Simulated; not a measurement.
Computed results, one entry a study.

```json
{"subject": "The 3-layer 2H-WSe2 (2H stacking) between two gates", "lattice_ang": [[3.2812, -0.0, 0.0], [-1.6406, 2.8416, 0.0], [0.0, 0.0, 63.5692]], "atoms": [["Se", 0.3333, 0.6667, 0.3728], ["W", 1.0, 1.0, 0.3993], ["Se", 0.3333, 0.6667, 0.4258], ["Se", 1.0, 1.0, 0.4735], ["W", 0.3333, 0.6667, 0.5], ["Se", 0.0, 1.0, 0.5265], ["Se", 0.3333, 0.6667, 0.5742], ["W", 0.0, 1.0, 0.6007], ["Se", 0.3333, 0.6667, 0.6272]], "method": "plane-wave DFT, PBE-D3(BJ), built-in PAW (set soft_1); PAW set soft_1 (and 2 further levels or steps)", "program": "unnamed code", "settings_of_one_run": "cutoff 420 eV, 24×24×1 k-mesh, Fermi-Dirac occupations, smearing width 0.02585 eV, 3 layers, stack 3-layer 2H-WSe2 (2H stacking), gates two, opposite, displacement field 0, PAW set soft 1, distance from the layer to a gate 5 Å", "cost": "9 runs, 38 min in all on 4 threads of Arm Neoverse V1, shared host (the runs of this entry)", "notes": "The program’s warnings: xc potential rough in thin density. Spin-orbit coupling is left out, which matters for the bands of elements this heavy.", "results": {"gap_with_uncharged_gates": "1.09 eV", "electrostatic_distance_between_the_gates": "9.41 Å", "geometric_distance_between_the_gates": "26.2 Å", "gap_at_3p62_v_nm": "0.896 eV"}}
```

[Logs are printed without paths, hosts, clocks, repeated set-up lines and the standing remarks that a program may print on its own settings, such as how far it seeks lower states.]

[Hosts, paths, dates, database ids (printed as entryN), source tags and the programs' standing remarks are cut or masked in the printed files.]

[Maps of the electrostatic potential energy from the program leave out the sawtooth potential of an applied field or a dipole correction, so their vacuum need not be flat; planar profiles and work functions include it.]
